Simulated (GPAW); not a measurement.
## Work function of 1T-NiS2 monolayer at several levels

Wanted: work functions and dipole of 1T-NiS2 monolayer, with the cost of each level. Where a layer proves gapped, the work function hangs on where the smearing puts the Fermi level, and the band edges take its place.

Main program and level: GPAW 26.7.0; GPAW, PAW setups; layer in a repeated cell with vacuum, relaxation of atoms and in-plane cell, in the first sound run; inputs show where later runs differ.

## 1. Set-up

The cell holds 3 atoms: 2 S and 1 Ni. Its edges and angles: a = 3.350 Å, b = 3.350 Å, c = 20.037 Å, α = 90.0°, β = 90.0°, γ = 120.0°. Vacuum lies along c.

## 2. Relaxing the atoms

The atoms are relaxed first, since the surface dipole, and with it the work function, follows the positions of the outer layers.

The input, run.py:

```python
import json
import numpy as np
from ase import Atoms
from ase.filters import FrechetCellFilter
from ase.optimize import BFGS
from gpaw import GPAW, PW

slab = Atoms(
    ['S', 'Ni', 'S'],
    positions=[
        [1.67500, 0.96706, 9.00000],
        [0.00000, 0.00000, 10.01871],
        [-0.00000, 1.93412, 11.03741]],
    cell=[[3.35, 0.0, 0.0], [-1.675, 2.90119, 0.0], [0.0, 0.0, 20.0374]],
    pbc=[True, True, True])

slab.calc = GPAW(mode=PW(600), xc='PBE', kpts={'size': (9, 9, 1), 'gamma': True},
                 occupations={'name': 'fermi-dirac', 'width': 0.05}, nbands='160%',
                 convergence={'density': 1e-05}, maxiter=200,
                 symmetry={'tolerance': 1e-3}, txt='slab.txt')
result = {}
# The in-plane cell is free; stress needs a cell that repeats along all three vectors
path = []
opt = BFGS(FrechetCellFilter(slab, mask=[1, 1, 0, 0, 0, 1]), maxstep=0.2)
opt.attach(lambda: path.append((slab.get_potential_energy(), slab.positions.tolist(), slab.get_forces().tolist())))
result['relaxed'] = bool(opt.run(fmax=0.02, steps=45))
result['path'] = path
result['cell'] = slab.cell.tolist()
print('in-plane lattice', slab.cell.cellpar().round(4)[[0, 1, 5]])
energy = slab.get_potential_energy()
fermi = slab.calc.get_fermi_level()
v = slab.calc.get_electrostatic_potential().mean((0, 1)) - fermi
n = slab.calc.get_pseudo_density().mean((0, 1))
L = slab.cell[2, 2]
z = np.arange(len(v)) * L / len(v)
low, high = slab.positions[:, 2].min(), slab.positions[:, 2].max()
below, above = np.interp([low - 6.8, high + 6.8], z, v)
slopes = [np.interp(x, z, np.gradient(v, z)) for x in (low - 6.8, high + 6.8)]
eps = np.array([[slab.calc.get_eigenvalues(k, s) for k in range(len(slab.calc.get_ibz_k_points()))]
                for s in range(slab.calc.get_number_of_spins())]) - fermi
top, bottom = eps[eps < 0].max(), eps[eps > 0].min()
dipole = slab.get_dipole_moment()[2]
print(f'energy {energy:.4f} eV, Fermi level {fermi:.4f} eV, dipole {dipole:.5f} e A')
print(f'potential 6.8 A off the faces, from the Fermi level: lower {below:.4f} eV, upper {above:.4f} eV')
print(f'slope of the potential there: lower {slopes[0]:.5f}, upper {slopes[1]:.5f} eV/A')
print(f'nearest levels on the mesh: {top:.4f} and {bottom:.4f} eV')
print('magnetic moment', round(slab.get_magnetic_moment(), 3))
result.update(energy=energy, fermi=fermi, dipole=dipole, below=below, above=above, slopes=slopes, edges=[top, bottom],
              z=z.tolist(), v=v.tolist(), n=n.tolist(), positions=slab.positions.tolist(),
              forces=slab.get_forces(apply_constraint=False).tolist(), moments=slab.get_magnetic_moments().tolist())
json.dump(result, open('result.json', 'w'))
```

Started as:

```sh
> OMP_NUM_THREADS=1 OPENBLAS_NUM_THREADS=1 python run.py
```

What it wrote:

```text
Step          Energy          fmax
BFGS:    0      -15.831465        2.158935
BFGS:    1      -15.981721        1.544202
BFGS:    2      -16.132983        0.361984
BFGS:    3      -16.140355        0.279092
BFGS:    4      -16.145580        0.312961
BFGS:    5      -16.153053        0.272098
BFGS:    6      -16.158437        0.142466
BFGS:    7      -16.160147        0.047212
BFGS:    8      -16.160321        0.006289
in-plane lattice [  3.3531   3.3531 120.    ]
energy -16.1602 eV, Fermi level -2.5521 eV, dipole 0.00007 e A
potential 6.8 A off the faces, from the Fermi level: lower 5.5557 eV, upper 5.5553 eV
slope of the potential there: lower 0.00012, upper 0.00008 eV/A
nearest levels on the mesh: -0.2752 and 0.3401 eV
magnetic moment 0.0
```

It took 4.6 min on 1 thread of Arm Neoverse V1, shared host; peak memory 0.36 GiB.

This run has no spin polarisation, although Ni can carry a moment.

This step gave:

```
dipole along the normal                    : 6.57e-5 e·Å
levels nearest the Fermi level on the mesh : -0.2752, 0.3401 eV from the Fermi level
```

Electrostatic potential energy of an electron (without an applied field's), less the Fermi level, planar mean against z:

| z (Å) | electrostatic potential energy of an electron (without an applied field's), less the Fermi level, planar mean (eV) |
| --- | --- |
| 0.0 | 5.56 |
| 0.5 | 5.56 |
| 1.0 | 5.56 |
| 1.5 | 5.56 |
| 2.0 | 5.56 |
| 2.5 | 5.56 |
| 3.0 | 5.56 |
| 3.5 | 5.56 |
| 4.0 | 5.56 |
| 4.5 | 5.56 |
| 5.0 | 5.56 |
| 5.5 | 5.55 |
| 6.0 | 5.55 |
| 6.5 | 5.52 |
| 7.0 | 5.40 |
| 7.5 | 4.83 |
| 8.0 | 2.18 |
| 8.5 | -8.27 |
| 9.0 | -15.2 |
| 9.5 | -7.09 |
| 10.0 | -10.3 |
| 10.5 | -7.15 |
| 11.0 | -14.4 |
| 11.5 | -9.51 |
| 12.0 | 1.77 |
| 12.5 | 4.74 |
| 13.0 | 5.38 |
| 13.5 | 5.51 |
| 14.0 | 5.55 |
| 14.5 | 5.55 |
| 15.0 | 5.55 |
| 15.5 | 5.56 |
| 16.0 | 5.56 |
| 16.5 | 5.56 |
| 17.0 | 5.56 |
| 17.5 | 5.56 |
| 18.0 | 5.56 |
| 18.5 | 5.56 |
| 19.0 | 5.56 |
| 19.5 | 5.56 |

The pseudo valence density, planar mean by z:

| z (Å) | pseudo valence density, planar mean (e/Å³) |
| --- | --- |
| 5.5 | 9.4e-5 |
| 6.0 | 4.0e-4 |
| 6.5 | 0.00175 |
| 7.0 | 0.00805 |
| 7.5 | 0.0384 |
| 8.0 | 0.165 |
| 8.5 | 0.374 |
| 9.0 | 0.437 |
| 9.5 | 0.721 |
| 10.0 | 2.19 |
| 10.5 | 0.796 |
| 11.0 | 0.452 |
| 11.5 | 0.378 |
| 12.0 | 0.182 |
| 12.5 | 0.0435 |
| 13.0 | 0.00914 |
| 13.5 | 0.00198 |
| 14.0 | 4.5e-4 |
| 14.5 | 1.1e-4 |

The relaxation lowered the energy of the cell by 0.329 eV (energies extrapolated to zero smearing; the optimiser's log prints free energies). The largest force left on a free atom is 0.0063 eV/Å.

## 3. Plane waves, PBE

The work function is the vacuum plateau of the electrostatic potential less the Fermi level; a dipole layer lets the two faces have plateaus of their own.

This step: GPAW, PAW setups; slab in vacuum (GPAW 26.7.0).

The cell differs from the one that the last finished run ended in (c 20.037 → 20.353 Å).

Edit run.py of step 2 so:

```diff
@@ -3,4 +3,2 @@
 from ase import Atoms
-from ase.filters import FrechetCellFilter
-from ase.optimize import BFGS
 from gpaw import GPAW, PW
@@ -10,21 +8,14 @@
     positions=[
-        [1.67500, 0.96706, 9.00000],
-        [0.00000, 0.00000, 10.01871],
-        [-0.00000, 1.93412, 11.03741]],
-    cell=[[3.35, 0.0, 0.0], [-1.675, 2.90119, 0.0], [0.0, 0.0, 20.0374]],
-    pbc=[True, True, True])
+        [1.67657, 0.96797, 9.00000],
+        [0.00000, 0.00000, 10.17643],
+        [-0.00000, 1.93593, 11.35285]],
+    cell=[[3.35314, 0.0, 0.0], [-1.67657, 2.90391, 0.0], [0.0, 0.0, 20.3528]],
+    pbc=[True, True, False])
 
-slab.calc = GPAW(mode=PW(600), xc='PBE', kpts={'size': (9, 9, 1), 'gamma': True},
+slab.calc = GPAW(mode=PW(400), xc='PBE', kpts={'size': (9, 9, 1), 'gamma': True},
                  occupations={'name': 'fermi-dirac', 'width': 0.05}, nbands='160%',
                  convergence={'density': 1e-05}, maxiter=200,
+                 poissonsolver={'dipolelayer': 'xy'},
                  symmetry={'tolerance': 1e-3}, txt='slab.txt')
 result = {}
-# The in-plane cell is free; stress needs a cell that repeats along all three vectors
-path = []
-opt = BFGS(FrechetCellFilter(slab, mask=[1, 1, 0, 0, 0, 1]), maxstep=0.2)
-opt.attach(lambda: path.append((slab.get_potential_energy(), slab.positions.tolist(), slab.get_forces().tolist())))
-result['relaxed'] = bool(opt.run(fmax=0.02, steps=45))
-result['path'] = path
-result['cell'] = slab.cell.tolist()
-print('in-plane lattice', slab.cell.cellpar().round(4)[[0, 1, 5]])
 energy = slab.get_potential_energy()
```

What it wrote:

```text
energy -16.1001 eV, Fermi level -2.5995 eV, dipole 0.00040 e A
potential 6.8 A off the faces, from the Fermi level: lower 5.5612 eV, upper 5.5529 eV
slope of the potential there: lower 0.00002, upper -0.00002 eV/A
nearest levels on the mesh: -0.2769 and 0.3419 eV
magnetic moment 0.0
```

Wall time 22 s (1 thread); peak memory 0.18 GiB.

This step gave:

```
dipole along the normal                    : 3.98e-4 e·Å
levels nearest the Fermi level on the mesh : -0.2769, 0.3419 eV from the Fermi level
upper work function                        : 5.553 eV
lower work function                        : 5.561 eV
upper ionisation energy                    : 5.830 eV
```

Electrostatic potential energy of an electron (without an applied field's), less the Fermi level, planar mean against z:

z (Å), electrostatic potential energy of an electron (without an applied field's), less the Fermi level, planar mean (eV) and a bar from the least value:
```
      0.0        5.6 ##############################
      0.5        5.6 ##############################
      1.0        5.6 ##############################
      1.5        5.6 ##############################
      2.0        5.6 ##############################
      2.5        5.6 ##############################
      3.0        5.6 ##############################
      3.5        5.6 ##############################
      4.0        5.6 ##############################
      4.5        5.6 ##############################
      5.0        5.6 ##############################
      5.5        5.6 ##############################
      6.0        5.6 ##############################
      6.5        5.5 ##############################
      7.0        5.5 ##############################
      7.5        5.1 #############################
      8.0        3.5 ###########################
      8.5       -3.6 ##################
      9.0      -16.9 
      9.5       -8.0 ############
     10.0       -9.5 ##########
     10.5       -8.2 ############
     11.0      -10.5 #########
     11.5      -14.5 ###
     12.0       -0.5 ######################
     12.5        4.2 ############################
     13.0        5.3 ##############################
     13.5        5.5 ##############################
     14.0        5.5 ##############################
     14.5        5.5 ##############################
     15.0        5.6 ##############################
     15.5        5.6 ##############################
     16.0        5.6 ##############################
     16.5        5.6 ##############################
     17.0        5.6 ##############################
     17.5        5.6 ##############################
     18.0        5.6 ##############################
     18.5        5.6 ##############################
     19.0        5.6 ##############################
     19.5        5.6 ##############################
     20.0        5.6 ##############################
```

Table of pseudo valence density, planar mean by z:

| z (Å) | pseudo valence density, planar mean (e/Å³) |
| --- | --- |
| 0.00 | 0 |
| 0.64 | 0 |
| 1.06 | 0 |
| 1.70 | 0 |
| 2.12 | 0 |
| 2.76 | 0 |
| 3.18 | 0 |
| 3.82 | 0 |
| 4.45 | 3.2e-6 |
| 4.88 | 1.0e-5 |
| 5.51 | 6.2e-5 |
| 5.94 | 2.1e-4 |
| 6.57 | 0.00135 |
| 7.00 | 0.00485 |
| 7.63 | 0.0352 |
| 8.27 | 0.215 |
| 8.69 | 0.381 |
| 9.33 | 0.503 |
| 9.75 | 0.917 |
| 10.39 | 1.71 |
| 10.81 | 0.578 |
| 11.45 | 0.364 |
| 11.87 | 0.318 |
| 12.51 | 0.0676 |
| 13.14 | 0.00934 |
| 13.57 | 0.00254 |
| 14.20 | 3.9e-4 |
| 14.63 | 1.1e-4 |
| 15.26 | 1.9e-5 |
| 15.69 | 5.7e-6 |
| 16.32 | 0 |
| 16.96 | 0 |
| 17.38 | 0 |
| 18.02 | 0 |
| 18.44 | 0 |
| 19.08 | 0 |
| 19.50 | 0 |
| 20.14 | 0 |

The layer is gapped, so the Fermi level lies somewhere inside the gap, set by smearing and numerics, and these work functions are no property of the material; the band edges below the vacuum level are. The potential is flat to 1.9e-5 eV/Å where it is read, so the vacuum is wide enough.

## 4. Self-consistent run: xc = "vdW-DF2"

The same geometry under vdW-DF2, to see how far the functional moves the levels against the vacuum (the van der Waals functionals take revPBE setups).

Edit run.py of step 3 so:

```diff
@@ -14,3 +14,3 @@
 
-slab.calc = GPAW(mode=PW(400), xc='PBE', kpts={'size': (9, 9, 1), 'gamma': True},
+slab.calc = GPAW(mode=PW(400), xc='vdW-DF2', kpts={'size': (9, 9, 1), 'gamma': True},
                  occupations={'name': 'fermi-dirac', 'width': 0.05}, nbands='160%',
```

What it wrote:

```text
energy -124.4095 eV, Fermi level -2.9416 eV, dipole 0.00040 e A
potential 6.8 A off the faces, from the Fermi level: lower 5.9896 eV, upper 5.9813 eV
slope of the potential there: lower 0.00002, upper -0.00002 eV/A
nearest levels on the mesh: -0.2811 and 0.3398 eV
magnetic moment 0.0
```

The job ended after 29 s (1 thread; peak memory 0.31 GiB).

Numbers from this step:

```
dipole along the normal                    : 3.97e-4 e·Å
levels nearest the Fermi level on the mesh : -0.2811, 0.3398 eV from the Fermi level
upper work function                        : 5.981 eV
lower work function                        : 5.990 eV
upper ionisation energy                    : 6.262 eV
```

The electrostatic potential energy of an electron (without an applied field's), less the Fermi level, planar mean by z:

| z (Å) | electrostatic potential energy of an electron (without an applied field's), less the Fermi level, planar mean (eV) |
| --- | --- |
| 0.0 | 5.99 |
| 0.5 | 5.99 |
| 1.0 | 5.99 |
| 1.5 | 5.99 |
| 2.0 | 5.99 |
| 2.5 | 5.99 |
| 3.0 | 5.99 |
| 3.5 | 5.99 |
| 4.0 | 5.99 |
| 4.5 | 5.99 |
| 5.0 | 5.99 |
| 5.5 | 5.99 |
| 6.0 | 5.98 |
| 6.5 | 5.96 |
| 7.0 | 5.87 |
| 7.5 | 5.47 |
| 8.0 | 3.71 |
| 8.5 | -3.49 |
| 9.0 | -16.9 |
| 9.5 | -8.00 |
| 10.0 | -9.60 |
| 10.5 | -8.24 |
| 11.0 | -10.5 |
| 11.5 | -14.4 |
| 12.0 | -0.331 |
| 12.5 | 4.52 |
| 13.0 | 5.64 |
| 13.5 | 5.90 |
| 14.0 | 5.96 |
| 14.5 | 5.98 |
| 15.0 | 5.98 |
| 15.5 | 5.98 |
| 16.0 | 5.98 |
| 16.5 | 5.98 |
| 17.0 | 5.98 |
| 17.5 | 5.98 |
| 18.0 | 5.98 |
| 18.5 | 5.98 |
| 19.0 | 5.98 |
| 19.5 | 5.98 |
| 20.0 | 5.98 |

The pseudo valence density, planar mean by z:

| z (Å) | pseudo valence density, planar mean (e/Å³) |
| --- | --- |
| 0.00 | 0 |
| 0.64 | 0 |
| 1.06 | 0 |
| 1.70 | 0 |
| 2.12 | 0 |
| 2.76 | 0 |
| 3.18 | 0 |
| 3.82 | 0 |
| 4.45 | 4.2e-6 |
| 4.88 | 1.3e-5 |
| 5.51 | 7.9e-5 |
| 5.94 | 2.7e-4 |
| 6.57 | 0.00163 |
| 7.00 | 0.00554 |
| 7.63 | 0.0365 |
| 8.27 | 0.214 |
| 8.69 | 0.381 |
| 9.33 | 0.505 |
| 9.75 | 0.915 |
| 10.39 | 1.71 |
| 10.81 | 0.580 |
| 11.45 | 0.363 |
| 11.87 | 0.318 |
| 12.51 | 0.0683 |
| 13.14 | 0.0103 |
| 13.57 | 0.00299 |
| 14.20 | 4.9e-4 |
| 14.63 | 1.5e-4 |
| 15.26 | 2.4e-5 |
| 15.69 | 7.5e-6 |
| 16.32 | 0 |
| 16.96 | 0 |
| 17.38 | 0 |
| 18.02 | 0 |
| 18.44 | 0 |
| 19.08 | 0 |
| 19.50 | 0 |
| 20.14 | 0 |

Force by atom:

| atom | x (eV/Å) | y (eV/Å) | z (eV/Å) | size |
| --- | --- | --- | --- | --- |
| S1 | 0.00 | 0.00 | -1.03 | 1.03 |
| Ni2 | 0.00 | 0.00 | 0.00 | 0.00 |
| S3 | 0.00 | 0.00 | 1.03 | 1.03 |

The highest filled level lies 0.281 eV under the Fermi level, so the ionisation energy from the upper face is 5.981 + 0.281 = 6.262 eV, against 5.830 eV in the base run.

## 5. OptPBE vdW: xc = "optPBE-vdW"

The same geometry under optPBE-vdW, to see how far the functional moves the levels against the vacuum (the van der Waals functionals take revPBE setups).

Edit run.py of step 4 so:

```diff
@@ -14,3 +14,3 @@
 
-slab.calc = GPAW(mode=PW(400), xc='vdW-DF2', kpts={'size': (9, 9, 1), 'gamma': True},
+slab.calc = GPAW(mode=PW(400), xc='optPBE-vdW', kpts={'size': (9, 9, 1), 'gamma': True},
                  occupations={'name': 'fermi-dirac', 'width': 0.05}, nbands='160%',
```

What it wrote:

```text
energy -37.2309 eV, Fermi level -2.8024 eV, dipole 0.00040 e A
potential 6.8 A off the faces, from the Fermi level: lower 5.8116 eV, upper 5.8033 eV
slope of the potential there: lower 0.00002, upper -0.00002 eV/A
nearest levels on the mesh: -0.2709 and 0.3331 eV
magnetic moment 0.0
```

Elapsed: 31 s, on 1 thread; peak memory 0.31 GiB.

Numbers from this step:

* levels nearest the Fermi level on the mesh: -0.2709, 0.3331 eV from the Fermi level
* upper work function: 5.803 eV
* lower work function: 5.812 eV
* upper ionisation energy: 6.074 eV

The highest filled level lies 0.271 eV under the Fermi level, so the ionisation energy from the upper face is 5.803 + 0.271 = 6.074 eV, against 5.830 eV in the base run.

## 6. Self-consistent run: xc = "RPBE"

The same geometry under RPBE, to see how far the functional moves the levels against the vacuum.

Edit run.py of step 5 so:

```diff
@@ -14,3 +14,3 @@
 
-slab.calc = GPAW(mode=PW(400), xc='optPBE-vdW', kpts={'size': (9, 9, 1), 'gamma': True},
+slab.calc = GPAW(mode=PW(400), xc='RPBE', kpts={'size': (9, 9, 1), 'gamma': True},
                  occupations={'name': 'fermi-dirac', 'width': 0.05}, nbands='160%',
```

What it wrote:

```text
energy -14.9704 eV, Fermi level -2.5097 eV, dipole 0.00040 e A
potential 6.8 A off the faces, from the Fermi level: lower 5.4734 eV, upper 5.4651 eV
slope of the potential there: lower 0.00002, upper -0.00002 eV/A
nearest levels on the mesh: -0.2907 and 0.3556 eV
magnetic moment 0.0
```

The job ended after 22 s (1 thread; peak memory 0.18 GiB).

Numbers from this step:

```yaml
dipole_along_the_normal: 3.98e-4 e·Å
levels_nearest_the_fermi_level_on_the_mesh: -0.2907, 0.3556 eV from the Fermi level
upper_work_function: 5.465 eV
lower_work_function: 5.473 eV
upper_ionisation_energy: 5.756 eV
```

Electrostatic potential energy of an electron (without an applied field's), less the Fermi level, planar mean against z:

| z (Å) | electrostatic potential energy of an electron (without an applied field's), less the Fermi level, planar mean (eV) |
| --- | --- |
| 0.0 | 5.47 |
| 0.5 | 5.47 |
| 1.0 | 5.47 |
| 1.5 | 5.47 |
| 2.0 | 5.47 |
| 2.5 | 5.47 |
| 3.0 | 5.47 |
| 3.5 | 5.47 |
| 4.0 | 5.47 |
| 4.5 | 5.47 |
| 5.0 | 5.47 |
| 5.5 | 5.47 |
| 6.0 | 5.47 |
| 6.5 | 5.45 |
| 7.0 | 5.37 |
| 7.5 | 5.02 |
| 8.0 | 3.37 |
| 8.5 | -3.73 |
| 9.0 | -17.0 |
| 9.5 | -8.11 |
| 10.0 | -9.60 |
| 10.5 | -8.27 |
| 11.0 | -10.6 |
| 11.5 | -14.6 |
| 12.0 | -0.591 |
| 12.5 | 4.14 |
| 13.0 | 5.17 |
| 13.5 | 5.40 |
| 14.0 | 5.45 |
| 14.5 | 5.46 |
| 15.0 | 5.46 |
| 15.5 | 5.46 |
| 16.0 | 5.47 |
| 16.5 | 5.47 |
| 17.0 | 5.47 |
| 17.5 | 5.47 |
| 18.0 | 5.47 |
| 18.5 | 5.47 |
| 19.0 | 5.47 |
| 19.5 | 5.47 |
| 20.0 | 5.47 |

The highest filled level lies 0.291 eV under the Fermi level, so the ionisation energy from the upper face is 5.465 + 0.291 = 5.756 eV, against 5.830 eV in the base run.

## 7. Self-consistent run: xc = "revPBE"

The same geometry under revPBE, to see how far the functional moves the levels against the vacuum.

Edit run.py of step 6 so:

```diff
@@ -14,3 +14,3 @@
 
-slab.calc = GPAW(mode=PW(400), xc='RPBE', kpts={'size': (9, 9, 1), 'gamma': True},
+slab.calc = GPAW(mode=PW(400), xc='revPBE', kpts={'size': (9, 9, 1), 'gamma': True},
                  occupations={'name': 'fermi-dirac', 'width': 0.05}, nbands='160%',
```

What it wrote:

```text
energy -15.1331 eV, Fermi level -2.5099 eV, dipole 0.00040 e A
potential 6.8 A off the faces, from the Fermi level: lower 5.4658 eV, upper 5.4575 eV
slope of the potential there: lower 0.00002, upper -0.00002 eV/A
nearest levels on the mesh: -0.2885 and 0.3542 eV
magnetic moment 0.0
```

It took 22 s on 1 thread; peak memory 0.18 GiB.

This step gave:

```yaml
levels_nearest_the_fermi_level_on_the_mesh: -0.2885, 0.3542 eV from the Fermi level
upper_work_function: 5.457 eV
lower_work_function: 5.466 eV
upper_ionisation_energy: 5.746 eV
```

The highest filled level lies 0.289 eV under the Fermi level, so the ionisation energy from the upper face is 5.457 + 0.289 = 5.746 eV, against 5.830 eV in the base run.

## 8. Self-consistent run: xc = "LDA"

The same geometry under LDA, to see how far the functional moves the levels against the vacuum.

Edit run.py of step 7 so:

```diff
@@ -14,3 +14,3 @@
 
-slab.calc = GPAW(mode=PW(400), xc='revPBE', kpts={'size': (9, 9, 1), 'gamma': True},
+slab.calc = GPAW(mode=PW(400), xc='LDA', kpts={'size': (9, 9, 1), 'gamma': True},
                  occupations={'name': 'fermi-dirac', 'width': 0.05}, nbands='160%',
```

What it wrote:

```text
energy -18.4517 eV, Fermi level -2.8279 eV, dipole 0.00040 e A
potential 6.8 A off the faces, from the Fermi level: lower 5.7811 eV, upper 5.7728 eV
slope of the potential there: lower 0.00002, upper -0.00002 eV/A
nearest levels on the mesh: -0.2417 and 0.3064 eV
magnetic moment 0.0
```

Elapsed: 21 s, on 1 thread; peak memory 0.18 GiB.

This step gave:

| Quantity | Value |
| --- | --- |
| dipole along the normal | 3.99e-4 e·Å |
| levels nearest the Fermi level on the mesh | -0.2417, 0.3064 eV from the Fermi level |
| upper work function | 5.773 eV |
| lower work function | 5.781 eV |
| upper ionisation energy | 6.015 eV |

The highest filled level lies 0.242 eV under the Fermi level, so the ionisation energy from the upper face is 5.773 + 0.242 = 6.015 eV, against 5.830 eV in the base run.

(Continued in part 2 of 2.)

[Logs are printed without paths, hosts, clocks, repeated set-up lines and the standing remarks that a program may print on its own settings, such as how far it seeks lower states.]

[Hosts, paths, dates, database ids (printed as entryN), source tags and the programs' standing remarks are cut or masked in the printed files.]
